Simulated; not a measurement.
**I(V) of Al(111) / 5.5 Å vacuum / Ti(0001)**

Aim: the current through Al(111) / 5.5 Å vacuum / Ti(0001) against voltage, with the density solved under bias.

Calculated with an electronic-structure code; plane-wave DFT, PBE, PAW files; density and current solved under bias between two reservoirs (Landauer), atoms on ideal sites.

### Step 1. Starting point

The cell holds 21 atoms: 11 Al and 10 Ti. Its edges and angles: a = 2.862 Å, b = 2.862 Å, c = 65.269 Å, α = 90.0°, β = 90.0°, γ = 120.0°. It derives from Al and Ti. Regions: left lead, 11 atoms (11 Al); right lead, 10 atoms (10 Ti). Vacuum lies along c.

### Step 2. The bias sweep

The density is solved on a 8×8 mesh with one point along the slab's normal, since vacuum closes the cell; the transmission takes a finer 18×18 mesh, because tunnelling weighs small parts of the zone. The current is taken at 300 K, and the energy step of 0.036 eV resolves that Fermi function; the density is filled with the wider smearing of 0.1 eV, which the coarser mesh needs. The outer part of each lead acts as a reservoir. Both signs of the bias are run because the two electrodes differ.

input.yaml

```yaml
crystal:
  lattice:
    - [2.862347037, 0.0, 0.0]
    - [-1.4311735185, 2.4788652485, 0.0]
    - [0.0, 0.0, 65.269224327]
  atoms:
    - { symbol: Al, position: [0.0, 0.0, 0.1072480954] }
    - { symbol: Al, position: [0.3333333333, 0.6666666667, 0.1430551177] }
    - { symbol: Al, position: [0.6666666667, 0.3333333333, 0.17886214] }
    - { symbol: Al, position: [0.0, 0.0, 0.2146691623] }
    - { symbol: Al, position: [0.3333333333, 0.6666666667, 0.2504761845] }
    - { symbol: Al, position: [0.6666666667, 0.3333333333, 0.2862832068] }
    - { symbol: Al, position: [0.0, 0.0, 0.3220902291] }
    - { symbol: Al, position: [0.3333333333, 0.6666666667, 0.3578972513] }
    - { symbol: Al, position: [0.6666666667, 0.3333333333, 0.3937042736] }
    - { symbol: Al, position: [0.0, 0.0, 0.4295112959] }
    - { symbol: Al, position: [0.3333333333, 0.6666666667, 0.4653183182] }
    - { symbol: Ti, position: [0.3333333333, 0.6666666667, 0.5495846789] }
    - { symbol: Ti, position: [0.6666666667, 0.3333333333, 0.5877143706] }
    - { symbol: Ti, position: [0.3333333333, 0.6666666667, 0.6258440624] }
    - { symbol: Ti, position: [0.6666666667, 0.3333333333, 0.6639737541] }
    - { symbol: Ti, position: [0.3333333333, 0.6666666667, 0.7021034458] }
    - { symbol: Ti, position: [0.6666666667, 0.3333333333, 0.7402331376] }
    - { symbol: Ti, position: [0.3333333333, 0.6666666667, 0.7783628293] }
    - { symbol: Ti, position: [0.6666666667, 0.3333333333, 0.8164925211] }
    - { symbol: Ti, position: [0.3333333333, 0.6666666667, 0.8546222128] }
    - { symbol: Ti, position: [0.6666666667, 0.3333333333, 0.8927519046] }
kpoints:
  mp_grid: { grid: [8, 8, 1] }
hamiltonian:
  xc: pbe
scf:
  occupations: { method: fermi_dirac, width: 0.1 }
  max_iter: 80
output:
  current_voltage:
    leads: [[4, 5], [15, 17]]
    bias: [0.3, -0.3, 0.6, -0.6]
    kmesh: [18, 18]
    de: 0.036
    electrode_ends: [10, 11]
  write_potential: true
  write_density: true
  volumetric_format: npy
  elf: true
```

The run is started by

```sh
dft run input.yaml --threads 4 --pin off --max-ram 15360MiB --backend cpu --events-out ev --progress --plain --runs-dir out
```

Numbers of over 12 decimals in the logs are rounded to 6 here.

What it wrote:

```text
Engine: dft, x86_64-unknown-linux-gnu
Pseudopotentials: kind: paw
Pseudopotential: Al, paw, valence charge 3, recommended cutoff 420 eV (normal), Al.paw
Pseudopotential: Ti, paw, valence charge 12, recommended cutoff 420 eV (normal), Ti.paw
Functional definition: PBE
  parameter kappa = 0.804
  parameter beta = 0.066725
  exchange = pbe_x(kappa = kappa, mu = beta*pi^2/3)
  correlation = pbe_c(beta = beta)
Crystal: 21 atoms, lattice volume = 463.109 Å³
Basis set: ecut = 420 eV, 9075 PW (Γ)
Bands: 98, of which v1, the nominal top of the filled ones, is band 77 counted from 1 (76 counted from 0)
Symmetry: 6 space group operations
Space group: P3m1 (ITA 156), of the structure as read, at distance tolerance 7.7e-5 Å
k-points: 10 of 64 (time reversal used)
Non-local potential: Al, projectors of the file, l = 0: 2, l = 1: 2, l = 2: 1
Non-local potential: Ti, projectors of the file, l = 0: 3, l = 1: 2, l = 2: 3, l = 3: 1
PAW form: soft (Blöchl's): semilocal exchange-correlation on the pseudo side does not see the compensation charge
PAW one-centre angular grid: Al, 110 points (default); XC on 64 Gauss nodes
PAW one-centre angular grid: Ti, 590 points (default); XC on 64 Gauss nodes
Initial density: superposition of atomic densities (neutral atoms: chi_scale 0, normalization atom), corrected by the library's trained network
Initial wavefunctions: pseudopotential atomic-orbital guess
Functional: x = pbe(κ = 0.804, μ = 0.219515), c = pbe(β = 0.066725)
SCF iter   1: F=—  HF=-30906.704343 eV  |F-HF|=—  |Δ(HF+E_count)|=         —  Δρ=1.17e-2  dr2=1.55e2  ethr=1.77e-3  ⟨swp⟩=9.9  Hψ=4788  notcnv=0
preconditioner: auto → LDOS  [metal: Δε(μ)=0.014 eV  Ē_g=3.658 eV  σ=0.100 eV  W_gap=0.04  n_scr=46 (ndim 8)  ℏωp=14.7 eV  f_vac=0.179  D(μ)=23.59/eV (n_scr^D=272)  β→1.0]
SCF iter   2: F=—  HF=-30906.491478 eV  |F-HF|=—  |Δ(HF+E_count)|=   2.13e-1  Δρ=1.87e-3  dr2=2.46e-1  ethr=1.77e-3  ⟨swp⟩=1.5  Hψ=1138  notcnv=0
SCF iter   3: F=—  HF=-30906.489393 eV  |F-HF|=—  |Δ(HF+E_count)|=   2.09e-3  Δρ=1.02e-3  dr2=1.47e-2  ethr=1.61e-4  ⟨swp⟩=1.7  Hψ=1077  notcnv=0
SCF iter   4: F=—  HF=-30906.488169 eV  |F-HF|=—  |Δ(HF+E_count)|=   1.22e-3  Δρ=1.38e-4  dr2=4.24e-4  ethr=9.61e-6  ⟨swp⟩=2.8  Hψ=1362  notcnv=0
SCF iter   5: F=—  HF=-30906.488205 eV  |F-HF|=—  |Δ(HF+E_count)|=   3.62e-5  Δρ=5.90e-5  dr2=1.25e-4  ethr=2.77e-7  ⟨swp⟩=3.6  Hψ=1879  notcnv=0
SCF iter   6: F=—  HF=-30906.488201 eV  |F-HF|=—  |Δ(HF+E_count)|=   3.91e-6  Δρ=2.59e-5  dr2=1.00e-5  ethr=8.19e-8  ⟨swp⟩=2.0  Hψ=1119  notcnv=0
SCF iter   7: F=—  HF=-30906.488284 eV  |F-HF|=—  |Δ(HF+E_count)|=   8.34e-5  Δρ=8.25e-6  dr2=1.42e-6  ethr=6.55e-9  ⟨swp⟩=2.9  Hψ=1513  notcnv=0
SCF iter   8: F=—  HF=-30906.488285 eV  |F-HF|=—  |Δ(HF+E_count)|=   2.27e-7  Δρ=3.95e-6  dr2=2.91e-7  ethr=9.27e-10  ⟨swp⟩=2.5  Hψ=1412  notcnv=0
SCF iter   9: F=-30906.488285 eV  HF=-30906.488285 eV  |F-HF|=1.27e-8  |Δ(HF+E_count)|=   1.94e-8  Δρ=1.26e-6  dr2=2.36e-8  ethr=6.54e-11  ⟨swp⟩=31.0  Hψ=3284  notcnv=0
SCF 1 converged in 9 iterations: F = -30906.488285 eV  dr2 = 2.36e-8
  greatest PAW one-centre occupation: 0.999 electrons in one spin orbital (limit 2), on the Ti atom at site 15 (counted from 0), in its partial waves of l = 0
bias +0 V, iteration  1: dr2 5.52e-1 eV, mean Fermi level 7.1589 eV
bias +0 V, iteration  2: dr2 2.54e-3 eV, mean Fermi level 7.1650 eV
bias +0 V, iteration  3: dr2 1.50e-4 eV, mean Fermi level 7.1644 eV
bias +0 V, iteration  4: dr2 2.85e-4 eV, mean Fermi level 7.1641 eV
bias +0 V, iteration  5: dr2 2.88e-6 eV, mean Fermi level 7.1644 eV
bias +0 V, iteration  6: dr2 3.82e-7 eV, mean Fermi level 7.1645 eV
bias +0 V, iteration  7: dr2 2.95e-8 eV, mean Fermi level 7.1645 eV
bias +0.3 V, iteration  1: dr2 8.30e1 eV, mean Fermi level 7.2445 eV
bias +0.3 V, iteration  2: dr2 3.10e0 eV, mean Fermi level 7.1796 eV
bias +0.3 V, iteration  3: dr2 2.65e-2 eV, mean Fermi level 7.1646 eV
bias +0.3 V, iteration  4: dr2 3.34e-4 eV, mean Fermi level 7.1631 eV
bias +0.3 V, iteration  5: dr2 2.17e-5 eV, mean Fermi level 7.1632 eV
bias +0.3 V, iteration  6: dr2 2.36e-5 eV, mean Fermi level 7.1632 eV
bias +0.3 V, iteration  7: dr2 5.62e-7 eV, mean Fermi level 7.1632 eV
bias +0.3 V, iteration  8: dr2 9.26e-8 eV, mean Fermi level 7.1632 eV
bias -0.3 V, iteration  1: dr2 2.13e-2 eV, mean Fermi level 7.1652 eV
bias -0.3 V, iteration  2: dr2 6.09e-3 eV, mean Fermi level 7.1670 eV
bias -0.3 V, iteration  3: dr2 8.05e-4 eV, mean Fermi level 7.1667 eV
bias -0.3 V, iteration  4: dr2 1.21e-5 eV, mean Fermi level 7.1668 eV
bias -0.3 V, iteration  5: dr2 2.80e-5 eV, mean Fermi level 7.1666 eV
bias -0.3 V, iteration  6: dr2 2.08e-6 eV, mean Fermi level 7.1666 eV
bias -0.3 V, iteration  7: dr2 6.41e-7 eV, mean Fermi level 7.1666 eV
bias -0.3 V, iteration  8: dr2 1.36e-7 eV, mean Fermi level 7.1666 eV
bias -0.3 V, iteration  9: dr2 3.77e-9 eV, mean Fermi level 7.1666 eV
bias +0.6 V, iteration  1: dr2 3.10e-1 eV, mean Fermi level 7.1630 eV
bias +0.6 V, iteration  2: dr2 1.64e-2 eV, mean Fermi level 7.1619 eV
bias +0.6 V, iteration  3: dr2 3.98e-4 eV, mean Fermi level 7.1631 eV
bias +0.6 V, iteration  4: dr2 1.86e-4 eV, mean Fermi level 7.1625 eV
bias +0.6 V, iteration  5: dr2 1.38e-5 eV, mean Fermi level 7.1629 eV
bias +0.6 V, iteration  6: dr2 2.12e-6 eV, mean Fermi level 7.1631 eV
bias +0.6 V, iteration  7: dr2 3.80e-7 eV, mean Fermi level 7.1631 eV
bias +0.6 V, iteration  8: dr2 2.01e-8 eV, mean Fermi level 7.1631 eV
bias -0.6 V, iteration  1: dr2 1.46e-1 eV, mean Fermi level 7.1657 eV
bias -0.6 V, iteration  2: dr2 3.57e-2 eV, mean Fermi level 7.1695 eV
bias -0.6 V, iteration  3: dr2 1.41e-4 eV, mean Fermi level 7.1688 eV
bias -0.6 V, iteration  4: dr2 6.58e-5 eV, mean Fermi level 7.1692 eV
bias -0.6 V, iteration  5: dr2 7.28e-4 eV, mean Fermi level 7.1685 eV
bias -0.6 V, iteration  6: dr2 6.43e-5 eV, mean Fermi level 7.1688 eV
bias -0.6 V, iteration  7: dr2 1.28e-5 eV, mean Fermi level 7.1689 eV
bias -0.6 V, iteration  8: dr2 6.08e-7 eV, mean Fermi level 7.1691 eV
bias -0.6 V, iteration  9: dr2 1.31e-7 eV, mean Fermi level 7.1691 eV
bias -0.6 V, iteration 10: dr2 4.20e-9 eV, mean Fermi level 7.1691 eV
transmission: 122 of 1184 steps passed
transmission: 242 of 1184 steps passed
[...]
transmission: 1184 of 1184 steps passed
WARN: The output density's exchange-correlation potential varies sharply where the density is thin. Do not read a vacuum level from v_tot or v_xc, or from such a field of the output density. On a cell that repeats whose density bears no net charge and no dipole along the vacuum's axis use v_es (v_loc + v_h of the components); under efield.dipole_correction with no amplitude use v_es + v_field, which holds any externa [...]
SCF converged after 9 iterations
Free energy (F): -30906.488285 eV
Harris-Foulkes:  -30906.488285 eV  (|F-HF|=1.27e-8)
Internal energy: -30905.802840 eV  (E = F + TS)
E sigma→0 (E₀):  -30906.145562 eV
Entropy (-TS):   -0.685445 eV (-32.640 meV/atom)
Fermi energy:    7.157071 eV
--- Per-component energies (eV) ---
  E_band       = -2215.304854
  E_kinetic    = 2964.891236
  E_local      = -474744.962560  (includes V_loc(G=0)·N_el)
  E_nonlocal   = 197.420788
  E_hartree    = 236323.412253
  E_xc         = -1405.437308
  E_vxc        = -1529.405975  (∫ρ·V_xc dr)
  E_paw        = -15617.008962  (= ΣΔE_a)
  E_vpaw       = -1750.053388  (= ΣTr[D̂ρ^β])
  E_aug_tail   = 0.001170  (compensation charges beyond the density's cutoff)
  E_ewald      = 221375.880543
  E_smearing   = -0.685445  (= −TS)
  E_closure    = 0.000000  (closes the sum)
  Σ components = -30906.488285   (vs F -30906.488285, Δ=0.00e0)
--- Band table (eV; the first three rows and the last of 10) ---
  k-point 0: bands = [... 73 lower, 7.3055, 7.4323, 7.5080, 8.0454, 8.0454, 8.0481, 8.0481, 8.0700, ... 17 higher]
  k-point 1: bands = [... 73 lower, 7.3962, 7.4263, 7.4311, 7.7229, 7.7475, 7.7898, 7.8713, 7.8874, ... 17 higher]
  k-point 2: bands = [... 73 lower, 7.1744, 7.1897, 7.3457, 7.4316, 7.4685, 7.5788, 7.6004, 7.6749, ... 17 higher]
  k-point 9: bands = [... 73 lower, 6.4716, 6.5073, 6.5374, 6.6286, 6.7004, 6.7865, 6.8506, 6.8687, ... 17 higher]
--- Current–voltage curve ---
  leads      : [4, 5] from 7.00 to 30.37 and [15, 17] from 35.87 to 58.27 Å, reservoirs outside 21.87 and 44.02
  electrodes : end at 30.37 and 35.87 Å
  density    : 172 bands, filled at a thermal energy of 1.000e-1 eV; current at 300 K
  bias (V)   current (A)   every other point   every other energy   edges, levels   drop (V)   electrons moved   misfit (meV)   iterations
        +0      0.0000e0            0.0000e0             0.0000e0        0.0000e0     +0.000            0.00e0           43.8   7
      +0.3     1.9143e-6           1.9956e-6            1.9211e-6       1.1670e-6     +0.283           2.98e-3           47.0   8
      -0.3    -2.5377e-6          -2.6658e-6           -2.5371e-6      5.7236e-10     -0.274          -2.66e-3           38.2   9
      +0.6     3.1307e-6           3.2951e-6            3.1029e-6       8.3171e-7     +0.572           7.21e-3           48.7   8
      -0.6    -4.8594e-6          -4.8864e-6           -4.8657e-6       1.5233e-7     -0.552          -5.80e-3           32.7   10
  At 0 V the conductance is 7.3661e-6 S, 1.0382e14 S/m².
```

The job ended after 6.6 min (4 threads of Intel Xeon Platinum 8259CL at 2.50GHz (Skylake/Cascade Lake), shared host; peak memory 2.3 GiB; 23 min of CPU time).

Reading the cycles: dr2 is the Hartree energy of the density residual (eV), the measure of convergence; HF is the Harris–Foulkes estimate of the energy, which meets the free energy F at convergence.

This step gave:

```
free energy                               : -30906.4883 eV
energy at zero smearing                   : -30906.1456 eV
Fermi energy                              : 7.157 eV
conductance at 0 V                        : 1.04e14 S/m²
conductance at 0 V per cell               : 0.09507 G₀
current at 0.3 V                          : 1.91e-6 A
voltage drop at 0.3 V                     : 0.2827 V
current at -0.3 V                         : -2.54e-6 A
voltage drop at -0.3 V                    : -0.2745 V
current at 0.6 V                          : 3.13e-6 A
voltage drop at 0.6 V                     : 0.5725 V
current at -0.6 V                         : -4.86e-6 A
voltage drop at -0.6 V                    : -0.5515 V
cell area                                 : 7.095 Å²
I/V at the lowest positive bias, per cell : 0.08235 G₀
```

Cell area 7.095 Å². Table of current through one cell, I by bias:

| bias (V) | current through one cell, I (μA) |
| --- | --- |
| -0.600 | -4.86 |
| -0.300 | -2.54 |
| 0.000 | 0 |
| 0.300 | 1.91 |
| 0.600 | 3.13 |

Curves for up to five of the biases; the window between the two Fermi levels is ±V/2. Table of transmission per spin, zone mean by energy, zero at the mean Fermi level; read off at these points:

| energy (eV) | 0 V | 0.3 V | -0.3 V | 0.6 V | -0.6 V |
| --- | --- | --- | --- | --- | --- |
| -0.576 | - | - | - | 0.0530 | 0.0394 |
| -0.504 | - | - | - | 0.0707 | 0.0484 |
| -0.396 | - | 0.0745 | 0.0629 | 0.0876 | 0.0549 |
| -0.324 | - | 0.0905 | 0.0670 | 0.0931 | 0.0617 |
| -0.252 | 0.0931 | 0.0999 | 0.0823 | 0.0977 | 0.0778 |
| -0.180 | 0.108 | 0.101 | 0.0938 | 0.0869 | 0.0893 |
| -0.144 | 0.114 | 0.101 | 0.101 | 0.0888 | 0.101 |
| -0.072 | 0.104 | 0.0865 | 0.120 | 0.0849 | 0.118 |
| 0.000 | 0.0955 | 0.0852 | 0.128 | 0.0528 | 0.118 |
| 0.072 | 0.0787 | 0.0813 | 0.101 | 0.0449 | 0.135 |
| 0.144 | 0.0860 | 0.0540 | 0.0863 | 0.0423 | 0.131 |
| 0.180 | 0.0859 | 0.0483 | 0.0796 | 0.0529 | 0.106 |
| 0.252 | 0.0560 | 0.0470 | 0.0803 | 0.0495 | 0.0876 |
| 0.324 | - | 0.0575 | 0.0909 | 0.0568 | 0.0735 |
| 0.396 | - | 0.0585 | 0.0577 | 0.0442 | 0.0805 |
| 0.504 | - | - | - | 0.0498 | 0.0778 |
| 0.576 | - | - | - | 0.0438 | 0.0591 |

Open channels of the leads at 0 V, zone mean against energy, zero at the Fermi level:

| energy (eV) | channels left | channels right |
| --- | --- | --- |
| -0.288 | 1.24 | 0.571 |
| -0.252 | 1.28 | 0.404 |
| -0.216 | 1.28 | 0.469 |
| -0.180 | 1.32 | 0.543 |
| -0.144 | 1.35 | 0.593 |
| -0.108 | 1.32 | 0.593 |
| -0.072 | 1.32 | 0.444 |
| -0.036 | 1.30 | 0.5 |
| 0.000 | 1.34 | 0.497 |
| 0.036 | 1.37 | 0.571 |
| 0.072 | 1.37 | 0.590 |
| 0.108 | 1.37 | 0.904 |
| 0.144 | 1.37 | 0.997 |
| 0.180 | 1.30 | 1.07 |
| 0.216 | 1.37 | 1.22 |
| 0.252 | 1.37 | 1.23 |
| 0.288 | 1.43 | 1.19 |

Hartree potential energy less that at 0 V, planar mean against z:

| z (Å) | 0.3 V (eV) | -0.3 V (eV) | 0.6 V (eV) | -0.6 V (eV) |
| --- | --- | --- | --- | --- |
| 0.0 | -0.0144 | 0.0107 | -0.0244 | 0.0183 |
| 2.5 | 0.0600 | -0.0650 | 0.127 | -0.135 |
| 5.0 | 0.130 | -0.131 | 0.269 | -0.268 |
| 7.5 | 0.147 | -0.145 | 0.298 | -0.291 |
| 10.0 | 0.146 | -0.144 | 0.296 | -0.291 |
| 12.5 | 0.145 | -0.145 | 0.294 | -0.290 |
| 15.0 | 0.143 | -0.142 | 0.291 | -0.286 |
| 17.5 | 0.143 | -0.139 | 0.290 | -0.280 |
| 20.0 | 0.143 | -0.135 | 0.289 | -0.270 |
| 22.5 | 0.141 | -0.134 | 0.286 | -0.268 |
| 25.0 | 0.142 | -0.136 | 0.287 | -0.268 |
| 27.5 | 0.142 | -0.134 | 0.288 | -0.264 |
| 30.0 | 0.140 | -0.136 | 0.283 | -0.271 |
| 32.5 | 0.0571 | -0.0781 | 0.0942 | -0.166 |
| 35.0 | -0.129 | 0.123 | -0.275 | 0.252 |
| 37.5 | -0.133 | 0.127 | -0.275 | 0.257 |
| 40.0 | -0.141 | 0.138 | -0.286 | 0.279 |
| 42.5 | -0.139 | 0.137 | -0.283 | 0.279 |
| 45.0 | -0.141 | 0.139 | -0.285 | 0.280 |
| 47.5 | -0.144 | 0.143 | -0.290 | 0.288 |
| 50.0 | -0.149 | 0.149 | -0.297 | 0.298 |
| 52.5 | -0.150 | 0.151 | -0.300 | 0.303 |
| 55.0 | -0.151 | 0.152 | -0.301 | 0.304 |
| 57.5 | -0.152 | 0.153 | -0.303 | 0.305 |
| 60.0 | -0.155 | 0.155 | -0.308 | 0.311 |
| 62.5 | -0.0963 | 0.0946 | -0.191 | 0.188 |
| 65.0 | -0.0224 | 0.0188 | -0.0407 | 0.0349 |

Electrostatic potential energy in the ca plane at fractional y = 0.667, with atoms of Al and Ti within 0.2 Å of it. With pseudopotentials it is smooth inside the atoms' cores, unlike the true potential.

Ten even steps from '0' (-29 eV) to '9' (11 eV), each cell a mean:
```
75568886567898888999999999998888998644789888
75568886557898888999999999998888998644789988
87678887678887667899999999986557898766888865
88889998888875445789999999863113789888898510
99899999899864664689999999850000589999997300
99999999999864774689999999850000589999997300
88889998888874554789999999862002789888898510
87778887778887557899999999986446898767888754
```
Columns run along c (16.0 Å, from fractional 0.38 to 0.63 of the cell; values clipped at the 3rd and 97th percentile), rows up along a (2.9 Å). Atoms in or near the plane, at fractional coordinates: Al at (0.47, 0.33), Ti at (0.55, 0.33), Ti at (0.63, 0.33).

ELF in the ca plane at fractional y = 0.667, with atoms of Al and Ti within 0.2 Å of it. It is the smooth field of the valence electrons, not physical close to the nuclei.

Ten even steps from '0' (0.02) to '9' (0.72), each cell a mean:
```
77788888767667899852000135653223541133135422
76788888667656899852000135653223541143135432
78877677887777799963100023212332342121133223
88865456888874236984100011015775145433452267
88753235788882222885100000038437248888862572
88753235788881232885100000038338248988862661
88864456888884126985100011016776146544552377
78876677888777789973100023212331243121133124
```
Columns run along c (16.0 Å, from fractional 0.38 to 0.63 of the cell), rows up along a (2.9 Å). Atoms in or near the plane, at fractional coordinates: Al at (0.47, 0.33), Ti at (0.55, 0.33), Ti at (0.63, 0.33).

Valence density in the ca plane at fractional y = 0.667, with atoms of Al and Ti within 0.2 Å of it. It is the smooth field of the valence electrons, not physical close to the nuclei.

Ten steps, logarithmic in the rise over the least value, from '0' (0.01 × 1e0 e/Å³) to '9' (9.47 × 1e0 e/Å³), each cell a mean:
```
22222222222222222100000000112222222344222222
22222222222222222100000000112222222344222222
22222222222222222110000000113443222233222234
22221122222222112110000000126885322222222478
22221112222221111110000000148997422222222699
22221112222221111110000000148998422222223699
22221112222222111110000000126886322222222478
22222222222222222110000000113443222233222244
```
Columns run along c (16.0 Å, from fractional 0.38 to 0.63 of the cell), rows up along a (2.9 Å). Atoms in or near the plane, at fractional coordinates: Al at (0.47, 0.33), Ti at (0.55, 0.33), Ti at (0.63, 0.33).

The biased cycles converged, and the potential of a lead differs from one period to the next by at most 49 meV, within some hundredths of an eV as wanted.

By hand: at 0.6 V the transmission averages 0.0658 per spin between −V/2 and V/2, so I ≈ G0 T V = 7.748×10⁻⁵ S × 0.0658 × 0.6 V = 3.1e-6 A, against 3.1e-6 A from the program's sum.

### Step 3. Differences of the sweep

This step: plane-wave DFT, PBE, PAW files; density and current solved under bias between two reservoirs (Landauer), differences of the sweep.

dI/dV by differences against bias:

| bias (V) | dI/dV by differences (G0 a cell) |
| --- | --- |
| -0.450 | 0.0999 |
| -0.150 | 0.109 |
| 0.150 | 0.0824 |
| 0.450 | 0.0523 |

Rectification, by row:

| \|V\| (V) | I(+V) / \|I(-V)\| |
| --- | --- |
| 0.3 | 0.7543 |
| 0.6 | 0.6443 |

### Step 4. Outcome

```
conductance at 0 V        : 1.0e14 S/m²
current density at -0.6 V : -6.85e13 A/m²
current density at -0.3 V : -3.58e13 A/m²
current density at 0.3 V  : 2.70e13 A/m²
current density at 0.6 V  : 4.41e13 A/m²
voltage drop at 0.6 V     : 0.572 V
```

**Reading.** The junction passes 4.4e13 A/m² at 0.6 V and has a conductance of 1.0e14 S/m² at 0 V. With 0.095 G0 per surface cell the junction lies between tunnelling and contact. 95.4 % of the bias falls between the cuts in the two leads at 0.6 V, the rest at the reservoirs. From 0.3 to 0.6 V in size, I/V changes by a factor of 0.82 on the positive branch (sublinear) and 0.96 on the negative one (near linear). At ±0.6 V the current is 1.6 times larger when the upper lead has the higher Fermi level, and the half mesh gives the same sense (1.5). The program's estimate of what unresolved edges and levels may hide is 0.61 times the current at worst; it passes a fifth at 0.3 and 0.6 V, so those currents, and ratios taken from them, are uncertain by as much. On every other k-point the current differs by up to 5.2 % (at 0.6 V), a sign, though no proof, that the mesh serves. Ti(0001) is compressed by 3.0 % in plane to fit Al(111), at its own atomic volume. 1 further run is left out: refused by the program, or repeats without effect or without named leads.

[Logs are printed without paths, hosts, clocks, repeated set-up lines and the standing remarks that a program may print on its own settings, such as how far it seeks lower states.]

[Hosts, paths, dates, database ids (printed as entryN), source tags and the programs' standing remarks are cut or masked in the printed files.]
